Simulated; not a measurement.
**1T-TaSTe monolayer in a perpendicular field**

Aim: how the 1T-TaSTe monolayer screens a field along its normal, and what the field does to its bands. A positive field points along +c.

Main program and level: unnamed code; plane-wave DFT, PBE-D4, built-in PAW.

## 1. The structure

The cell holds 3 atoms: 1 Te, 1 Ta and 1 S. Cell: a = 3.763 Å, b = 3.763 Å, c = 37.795 Å, α = 90.0°, β = 90.0°, γ = 120.0°. Vacuum lies along c.

## 2. Relaxing the slab

The starting cell is a guess, so the in-plane lattice and the atoms are relaxed first, with the slab cut off from its images along the normal.

Input file input.yaml:

```yaml
crystal:
  lattice:
    - [3.762645, 0.0, 0.0]
    - [-1.8813225, 3.2585461554, 0.0]
    - [0.0, 0.0, 37.7947247295]
  atoms:
    - { symbol: Te, position: [0.6666666667, 0.3333333333, 0.4550899662] }
    - { symbol: Ta, position: [0.0, 0.0, 0.5071116983], spin: 1.0 }
    - { symbol: S, position: [0.3333333333, 0.6666666667, 0.5449100338] }
  periodic: [true, true, false]
magnetization:
  spin_polarized: true
kpoints:
  mp_grid: { grid: [12, 12, 1] }
hamiltonian:
  xc: pbe
  dispersion: d4
scf:
  occupations: { method: fermi_dirac, width: 0.05 }
  convergence: { dr2_threshold: 1.0e-09 }
relax:
  f_tol: 0.004
  max_steps: 90
  cell: {}
output:
  write_potential: true
  write_density: true
  volumetric_format: npy
```

Command:

```sh
dft run input.yaml --threads 2 --pin off --max-ram 3072MiB --backend cpu --events-out ev --progress --plain --runs-dir out
```

Numbers of over 12 decimals in the logs are rounded to 6 here.

Output:

```text
Warning: relax.cell: scf.convergence.dr2_threshold = 1e-9 eV is looser than the 1.672066973e-10 eV advised for a relaxation that steers and ends on the stress (1e-10 eV for each atom of the cell: 3, times the square of relax.cell.stress_2d_tol = 0.05 N/m over 13.4 Å (the atoms' height at the walk's start and 5 Å past either face), 3.733e-2 GPa, over a crystal's default 0.05). What an SCF threshold leaves in a stress goes as its square root, and in the free energy as the threshold itself, and one threshold admits the most on a small cell: [figures from the program's tests cut] Set scf.convergence.dr2_threshold to 1.672066973e-10 eV or tighter. [rest of the remark cut]
Engine: dft, aarch64-unknown-linux-gnu
Pseudopotentials: kind: paw
Pseudopotential: Te, paw, valence charge 16, recommended cutoff 420 eV (normal), Te.paw
Pseudopotential: Ta, paw, valence charge 13, recommended cutoff 420 eV (normal), Ta.paw
Pseudopotential: S, paw, valence charge 6, recommended cutoff 420 eV (normal), S.paw
Functional definition: PBE
  parameter kappa = 0.804
  parameter beta = 0.066725
  exchange = pbe_x(kappa = kappa, mu = beta*pi^2/3)
  correlation = pbe_c(beta = beta)
Crystal: 3 atoms, lattice volume = 463.392 Å³
Basis set: ecut = 420 eV, 9091 PW (Γ), exchange–correlation on 54×54×512 points (8 copies of the dense FFT grid, shifted against one another)
Bands: 22, of which v1, the nominal top of the filled ones, is band 18 counted from 1 (17 counted from 0)
Symmetry: 6 space group operations
Space group: P3m1 (ITA 156), of the structure as read, at distance tolerance 7.7e-5 Å
Magnetic group: BNS 156.49 (UNI 1279), of the structure as read, at distance tolerance 7.7e-5 Å
k-points: 19 of 144 (time reversal used)
Non-local potential: Te, projectors of the file, l = 0: 2, l = 1: 2, l = 2: 2, l = 3: 2
Non-local potential: Ta, projectors of the file, l = 0: 3, l = 1: 2, l = 2: 2, l = 3: 1
Non-local potential: S, projectors of the file, l = 0: 2, l = 1: 2, l = 2: 2
PAW form: soft (Blöchl's): semilocal exchange-correlation on the pseudo side does not see the compensation charge
PAW one-centre angular grid: Te, 590 points (default); XC on 64 Gauss nodes
PAW one-centre angular grid: Ta, 590 points (default); XC on 64 Gauss nodes
PAW one-centre angular grid: S, 110 points (default); XC on 64 Gauss nodes
Initial density: superposition of atomic densities (neutral atoms: chi_scale 0, normalization atom)
Starting moments: Σ|m| = 1 μB on 1 of 3 sites
Initial wavefunctions: pseudopotential atomic-orbital guess
Functional: x = pbe(κ = 0.804, μ = 0.219515), c = pbe(β = 0.066725)
SCF iter   1: F=—  HF=-17816.959606 eV  |F-HF|=—  |Δ(HF+E_count)|=         —  Δρ=8.64e-3 (↑8.64e-3 ↓7.17e-3)  dr2=2.05e0  dr2_m=2.33e-2  M=0.638 μB ∫|m|=0.784 μB  β_m=0.30  ethr=3.10e-3  ⟨swp⟩=15.3  Hψ=6564  notcnv=0
Mixer restart at iter 1: flushing history
preconditioner: auto → LDOS  [metal: Δε(μ)=0.056 eV  Ē_g=7.511 eV  σ=0.050 eV  W_gap=0.27  n_scr=20 (ndim 8)  ℏωp=7.1 eV  f_vac=0.796  D(μ)=1.91/eV (n_scr^D=10)]
spin=Collinear: LDOS preconditioning applied to the charge; magnetization (m = ρ↑ − ρ↓) channel mixes plain (no charge-response kernel on spin).
SCF iter   2: F=—  HF=-17816.647165 eV  |F-HF|=—  |Δ(HF+E_count)|=   3.12e-1  Δρ=6.14e-3 (↑6.14e-3 ↓4.99e-3)  dr2=9.08e-1  dr2_m=1.29e-2  M=0.612 μB ∫|m|=0.754 μB  β_m=0.57  ethr=3.10e-3  ⟨swp⟩=2.1  Hψ=1336  notcnv=0
SCF iter   3: F=—  HF=-17816.528554 eV  |F-HF|=—  |Δ(HF+E_count)|=   1.19e-1  Δρ=1.51e-3 (↑1.51e-3 ↓1.44e-3)  dr2=2.42e-2  dr2_m=1.40e-3  M=0.508 μB ∫|m|=0.651 μB  β_m=0.76  ethr=2.59e-3  ⟨swp⟩=4.2  Hψ=1755  notcnv=0
SCF iter   4: F=—  HF=-17816.548322 eV  |F-HF|=—  |Δ(HF+E_count)|=         —  Δρ=1.69e-3 (↑1.69e-3 ↓1.03e-3)  dr2=1.43e-2  dr2_m=6.79e-3  M=0.323 μB ∫|m|=0.433 μB  β_m=0.76  ethr=6.92e-5  ⟨swp⟩=3.6  Hψ=2371  notcnv=0
SCF iter   5: F=—  HF=-17816.547525 eV  |F-HF|=—  |Δ(HF+E_count)|=   7.97e-4  Δρ=7.53e-4 (↑6.56e-4 ↓7.53e-4)  dr2=3.53e-4  dr2_m=2.08e-3  M=0.260 μB ∫|m|=0.345 μB  β_m=0.88  ethr=4.07e-5  ⟨swp⟩=3.1  Hψ=1687  notcnv=0
SCF iter   6: F=—  HF=-17816.550133 eV  |F-HF|=—  |Δ(HF+E_count)|=   2.61e-3  Δρ=4.89e-4 (↑4.89e-4 ↓3.05e-4)  dr2=1.06e-3  dr2_m=5.78e-4  M=0.173 μB ∫|m|=0.222 μB  β_m=0.82  ethr=1.01e-6  ⟨swp⟩=4.3  Hψ=2158  notcnv=0
SCF iter   7: F=—  HF=-17816.550665 eV  |F-HF|=—  |Δ(HF+E_count)|=   5.31e-4  Δρ=2.03e-4 (↑2.03e-4 ↓1.65e-4)  dr2=8.47e-5  dr2_m=1.30e-4  M=0.109 μB ∫|m|=0.135 μB  β_m=0.77  ethr=1.01e-6  ⟨swp⟩=3.4  Hψ=1872  notcnv=0
SCF iter   8: F=—  HF=-17816.550886 eV  |F-HF|=—  |Δ(HF+E_count)|=   2.21e-4  Δρ=1.01e-4 (↑9.06e-5 ↓1.01e-4)  dr2=4.47e-6  dr2_m=3.81e-5  M=0.065 μB ∫|m|=0.079 μB  β_m=0.84  ethr=2.42e-7  ⟨swp⟩=3.5  Hψ=1950  notcnv=0
SCF iter   9: F=—  HF=-17816.550994 eV  |F-HF|=—  |Δ(HF+E_count)|=   1.09e-4  Δρ=4.03e-5 (↑3.54e-5 ↓4.03e-5)  dr2=4.03e-6  dr2_m=5.71e-6  M=0.020 μB ∫|m|=0.022 μB  β_m=0.92  ethr=1.28e-8  ⟨swp⟩=5.0  Hψ=2584  notcnv=0
SCF iter  10: F=—  HF=-17816.551004 eV  |F-HF|=—  |Δ(HF+E_count)|=   9.23e-6  Δρ=9.29e-6 (↑9.15e-6 ↓9.29e-6)  dr2=3.64e-7  dr2_m=3.11e-7  M=0.001 μB ∫|m|=0.001 μB  β_m=0.96  ethr=1.15e-8  ⟨swp⟩=3.9  Hψ=2067  notcnv=0
SCF iter  11: F=—  HF=-17816.551004 eV  |F-HF|=—  |Δ(HF+E_count)|=   3.46e-7  Δρ=3.31e-6 (↑3.27e-6 ↓3.31e-6)  dr2=2.36e-8  dr2_m=4.05e-8  M=-0.002 μB ∫|m|=0.003 μB  β_m=0.88  ethr=1.04e-9  ⟨swp⟩=3.3  Hψ=1928  notcnv=0
SCF iter  12: F=—  HF=-17816.551004 eV  |F-HF|=—  |Δ(HF+E_count)|=   1.04e-7  Δρ=1.66e-6 (↑1.66e-6 ↓1.44e-6)  dr2=2.71e-9  dr2_m=9.68e-9  M=-0.001 μB ∫|m|=0.001 μB  β_m=0.83  ethr=6.75e-11  ⟨swp⟩=4.3  Hψ=2164  notcnv=0
SCF iter  13: F=—  HF=-17816.551004 eV  |F-HF|=—  |Δ(HF+E_count)|=   2.87e-8  Δρ=5.34e-7 (↑5.34e-7 ↓5.11e-7)  dr2=2.10e-10  dr2_m=1.11e-9  M=-0.000 μB ∫|m|=0.000 μB  β_m=0.92  ethr=7.76e-12  ⟨swp⟩=4.8  Hψ=2330  notcnv=0
SCF iter  14: F=—  HF=-17816.551004 eV  |F-HF|=—  |Δ(HF+E_count)|=   2.92e-9  Δρ=3.82e-8 (↑3.82e-8 ↓3.40e-8)  dr2=1.60e-11  dr2_m=2.25e-12  M=-0.000 μB ∫|m|=0.000 μB  β_m=0.85  ethr=1.00e-12  ⟨swp⟩=4.9  Hψ=2468  notcnv=0
SCF iter  15: F=-17816.551004 eV  HF=-17816.551004 eV  |F-HF|=1.82e-11  |Δ(HF+E_count)|=  4.47e-10  Δρ=8.47e-9 (↑8.09e-9 ↓8.47e-9)  dr2=5.65e-13  dr2_m=1.31e-13  M=0.000 μB ∫|m|=0.000 μB  ethr=1.00e-12  ⟨swp⟩=8.3  Hψ=5276  notcnv=0
[...]
SCF 3 converged in 12 iterations: F = -17817.025272 eV  dr2 = 1.33e-10
relax step   3: F+E_penalty+E_count = -17817.02527249 eV  Δ(F+E_penalty+E_count) = -2.272e-1 eV  max|allowed force component| = 8.567e-2 eV/Å  Δτ_max = 0.1388 Å  P = -1.932 N/m  Ω = 420.379 Å³  energy of the carried Pulay correction = +1.175e-3 eV  fix = [c, alpha, beta]  reactions: c -0.000 N/m  (12 SCF iters, accepted)
[...]
relax step   4: F+E_penalty+E_count = -17817.05495164 eV  Δ(F+E_penalty+E_count) = -2.968e-2 eV  max|allowed force component| = 1.263e-1 eV/Å  Δτ_max = 0.0472 Å  P = +0.417 N/m  Ω = 398.789 Å³  energy of the carried Pulay correction = +1.809e-3 eV  fix = [c, alpha, beta]  reactions: c +0.000 N/m  (13 SCF iters, accepted)
[...]
relax step   5: F+E_penalty+E_count = -17817.05665549 eV  Δ(F+E_penalty+E_count) = -1.704e-3 eV  max|allowed force component| = 3.116e-2 eV/Å  Δτ_max = 0.0109 Å  P = -0.045 N/m  Ω = 402.701 Å³  energy of the carried Pulay correction = +1.691e-3 eV  fix = [c, alpha, beta]  reactions: c -0.000 N/m  (10 SCF iters, accepted)
[...]
relax step   6: F+E_penalty+E_count = -17817.05670490 eV  Δ(F+E_penalty+E_count) = -4.941e-5 eV  max|allowed force component| = 9.910e-4 eV/Å  Δτ_max = 0.0013 Å  P = -0.002 N/m  Ω = 402.408 Å³  energy of the carried Pulay correction = +1.700e-3 eV  fix = [c, alpha, beta]  reactions: c -0.000 N/m  (8 SCF iters, accepted)
Basis set: ecut = 420 eV, 7825 PW (Γ), exchange–correlation on 48×48×512 points (8 copies of the dense FFT grid, shifted against one another)
Initial wavefunctions: pseudopotential atomic-orbital guess (no wavefunctions were taken with the density)
iter 1 solved again at ethr=2.43e-7 eV; its pass at ethr=3.10e-3 eV (dr2=8.49e-5 eV) is discarded
SCF iter   1: F=—  HF=-17817.055468 eV  |F-HF|=—  |Δ(HF+E_count)|=         —  Δρ=2.29e-5 (↑2.29e-5 ↓2.29e-5)  dr2=1.02e-6  dr2_m=3.45e-11  M=0.000 μB ∫|m|=0.000 μB  β_m=0.65  ethr=2.43e-7  ⟨swp⟩=5.8  Hψ=10682  notcnv=0
preconditioner: auto → LDOS  [metal: Δε(μ)=0.064 eV  Ē_g=7.928 eV  σ=0.050 eV  W_gap=0.31  n_scr=18 (ndim 8)  ℏωp=7.6 eV  f_vac=0.802  D(μ)=2.98/eV (n_scr^D=12)]
spin=Collinear: LDOS preconditioning applied to the charge; magnetization (m = ρ↑ − ρ↓) channel mixes plain (no charge-response kernel on spin).
SCF iter   2: F=—  HF=-17817.055550 eV  |F-HF|=—  |Δ(HF+E_count)|=   8.23e-5  Δρ=7.85e-6 (↑7.85e-6 ↓7.85e-6)  dr2=1.65e-7  dr2_m=3.10e-11  M=0.000 μB ∫|m|=0.000 μB  β_m=0.55  ethr=2.90e-9  ⟨swp⟩=3.3  Hψ=1863  notcnv=0
SCF iter   3: F=—  HF=-17817.055550 eV  |F-HF|=—  |Δ(HF+E_count)|=   3.01e-7  Δρ=2.17e-6 (↑2.17e-6 ↓2.16e-6)  dr2=9.57e-9  dr2_m=1.95e-11  M=0.000 μB ∫|m|=0.000 μB  β_m=0.63  ethr=4.71e-10  ⟨swp⟩=3.2  Hψ=1576  notcnv=0
SCF iter   4: F=-17817.055550 eV  HF=-17817.055550 eV  |F-HF|=3.67e-9  |Δ(HF+E_count)|=   4.05e-8  Δρ=3.04e-7 (↑3.04e-7 ↓3.02e-7)  dr2=5.25e-10  dr2_m=4.99e-12  M=0.000 μB ∫|m|=0.000 μB  ethr=2.86e-12  ⟨swp⟩=15.1  Hψ=8422  notcnv=0
the starting moments were not kept: the SCF closed with an absolute magnetisation of 2.5e-5 μB, where they sum to 1 μB in size (1 site). That is at most 0.1 of that sum. Measured as dr2_m measures the in/out step, that magnetisation stands 8.5e-11 eV from none, at or under the dr2_threshold of 1.0e-9 eV: it is no larger than a step whose dr2_m would equal this threshold.
SCF 7 converged in 4 iterations: F = -17817.055550 eV  dr2 = 5.25e-10
relax step   7: F+E_penalty+E_count = -17817.05555023 eV  Δ(F+E_penalty+E_count) = +1.155e-3 eV  max|allowed force component| = 1.470e-3 eV/Å  Δτ_max = 0.0000 Å  P = -0.012 N/m  Ω = 402.408 Å³  fix = [c, alpha, beta]  reactions: c -0.000 N/m  stress off target by 1.19e-2 N/m on what of the cell is left free  SCF on the basis re-selected at this cell (its energy is not comparable with the rows above)  (4 SCF iters)
basis re-selected at this cell: Δ(F+E_penalty+E_count) = +1.155e-3 eV, ΔP = -0.010 N/m vs the last step (what re-selecting the basis moved, of the pressure what is left beyond the Pulay correction that the steps carried, after the strain that the cell walked since its last selection, with what the two solves' SCF thresholds leave and, on support functions, any second-order correction that the steps lacked; it is no measure of the basis error at this ecutwfc). The dense FFT grid was sized anew with the basis: this SCF ran on 24×24×256 points, the steps before it on 27×27×256, so part of this shift can come from that change (see relax.cell in the input reference). [rest of the remark cut]
WARN: The input density's exchange-correlation potential varies sharply where the density is thin. Do not read a vacuum level from v_tot or v_xc, or from such a field of the output density. On a cell that repeats whose density bears no net charge and no dipole along the vacuum's axis use v_es (v_loc + v_h of the components); under efield.dipole_correction with no amplitude use v_es + v_field, which holds any external [...]
SCF converged after 4 iterations
Magnetization: 0.0000 μB (17.5000 up, 17.5000 down)
Absolute magnetization: 0.0000 μB (∫|ρ↑−ρ↓|, with the PAW one-centre terms)
Spin contamination: 0.0000 ħ² per cell (⟨S²⟩ above its minimum at these occupations)
Per-site moments (μB) at R_I (Å): [(-2.1835676204921165e-7, 1.156815), (1.1737652665884435e-5, 1.017033), (1.1295211664137829e-6, 1.017033)]
Free energy (F): -17817.055550 eV
Harris-Foulkes:  -17817.055550 eV  (|F-HF|=3.67e-9)
Internal energy: -17817.032681 eV  (E = F + TS)
E sigma→0 (E₀):  -17817.044116 eV
Entropy (-TS):   -0.022869 eV (-7.623 meV/atom)
Fermi energy:    -4.512189 eV
--- Per-component energies (eV) ---
  E_band       = -971.922069
  E_kinetic    = 653.995382
  E_local      = -83749.303850  (includes V_loc(G=0)·N_el)
  E_nonlocal   = -267.503056
  E_hartree    = 41642.590566
  E_xc         = -440.163092
  E_vxc        = -396.015153  (∫ρ·V_xc dr)
  E_paw        = -13659.468725  (= ΣΔE_a)
  E_vpaw       = -498.276457  (= ΣTr[D̂ρ^β])
  E_aug_tail   = -0.000029  (compensation charges beyond the density's cutoff)
  E_ewald      = 38003.676476
  E_disp       = -0.856353  (pairwise vdW)
  E_smearing   = -0.022869  (= −TS)
  E_closure    = 0.000000  (closes the sum)
  Σ components = -17817.055550   (vs F -17817.055550, Δ=0.00e0)
--- Forces (eV/Å), atoms counted from 1 ---
  atom   1  Te     0.00000000    -0.00000000    -0.00147160
  atom   2  Ta     0.00000000     0.00000000     0.00112025
  atom   3  S      0.00000000     0.00000000     0.00034682
  max |Σ_I F_I| component: 4.53e-6 eV/Å
--- 2D stress c σ (N/m, compression-positive) ---
       -0.011904      -0.000000      -0.000000
       -0.000000      -0.011904       0.000000
       -0.000000       0.000000      -0.000000
  P = ½ c Tr σ = -0.0119 N/m
--- Band table (eV; the first three rows and the last of 38) ---
  k-point 0 ↑: bands = [... 14 lower, -7.4455, -4.4335, -4.4335, -4.1274, -3.9222, -3.9222, -1.2082, -0.4656]
  k-point 1 ↑: bands = [... 14 lower, -7.1805, -5.1950, -4.8295, -4.3129, -3.5226, -3.5138, -1.0515, -0.9609]
  k-point 2 ↑: bands = [... 14 lower, -6.9950, -6.4157, -5.2829, -4.5525, -3.3335, -3.0852, -1.4663, -0.6919]
  k-point 18 ↓: bands = [... 14 lower, -8.1445, -7.9673, -7.6414, -3.5060, -3.2950, -3.2736, -0.8417, -0.2272]
  the weakly bound empty levels are not read free of the cell's end (no_gap_told)
--- Relaxed structure (6 steps of the walk, 6 accepted, 1 SCFs on fresh bases) ---
  F+E_penalty+E_count = -17817.05555023 eV   max|allowed force component| = 1.470e-3 eV/Å   (the final SCF, on the basis selected at the relaxed cell)
  cell:  # Å, volume = 402.4080 Å³
    - [3.506327, -1.8971341765020413e-17, 0]
    - [-1.753164, 3.036568, 0]
    - [0, 0, 37.7947247295]
  atoms:
    - { symbol: Te, position: [0.666667, 0.333333, 0.455725] }
    - { symbol: Ta, position: [0, 0, 0.507075] }
    - { symbol: S, position: [0.333333, 0.666667, 0.544312] }
```

Elapsed: 5.1 min, on 2 threads of Arm Neoverse N1, shared host; peak memory 0.87 GiB; 10 min of CPU time.

The steps of the relaxation:

| step | energy less that of the first step (eV) | largest force component (eV/Å) | volume (Å³) |
| --- | --- | --- | --- |
| 1 | 0.0000 | 1.4349 | 463.39 |
| 2 | -0.2471 | 1.3117 | 446.78 |
| 3 | -0.4743 | 0.0857 | 420.38 |
| 4 | -0.5039 | 0.1263 | 398.79 |
| 5 | -0.5057 | 0.0312 | 402.70 |
| 6 | -0.5057 | 0.0010 | 402.41 |
| 7* | -0.5045 | 0.0015 | 402.41 |

Relaxation steps marked * repeat the geometry before them on a plane-wave basis chosen anew for their cell, so energy and pressure can jump there.

The run keeps the 6 symmetry operations that it works with, so distortions that break them were not tested.

| cell as run | before | after | change |
| --- | --- | --- | --- |
| a (Å) | 3.763 | 3.506 | -6.8 % |
| b (Å) | 3.763 | 3.506 | -6.8 % |

The atoms that moved most (Å, along periodic axes as changes of fractional coordinates times the final cell, across vacuum about the mean position):

```csv
atom,dx,dy,dz,length
Te1,0.000,0.000,0.024,0.024
S3,0.000,0.000,-0.023,0.023
```

Final coordinates:

```xyz
3
Lattice="3.5063 0.0000 0.0000 -1.7532 3.0366 0.0000 0.0000 0.0000 37.7947" Properties=species:S:1:pos:R:3
Te    1.7532    1.0122   17.2240
Ta    0.0000    0.0000   19.1647
S     0.0000    2.0244   20.5721
```

This step gave:

```
energy at zero smearing : -17817.0441 eV
```

The lattice constant a goes from 3.763 to 3.506 Å.

[end of part 1 of 3]

[Logs are printed without paths, hosts, clocks, repeated set-up lines and the standing remarks that a program may print on its own settings, such as how far it seeks lower states.]

[Hosts, paths, dates, database ids (printed as entryN), source tags and the programs' standing remarks are cut or masked in the printed files.]

[Maps of the electrostatic potential energy from the program leave out the sawtooth potential of an applied field or a dipole correction, so their vacuum need not be flat; planar profiles and work functions include it.]
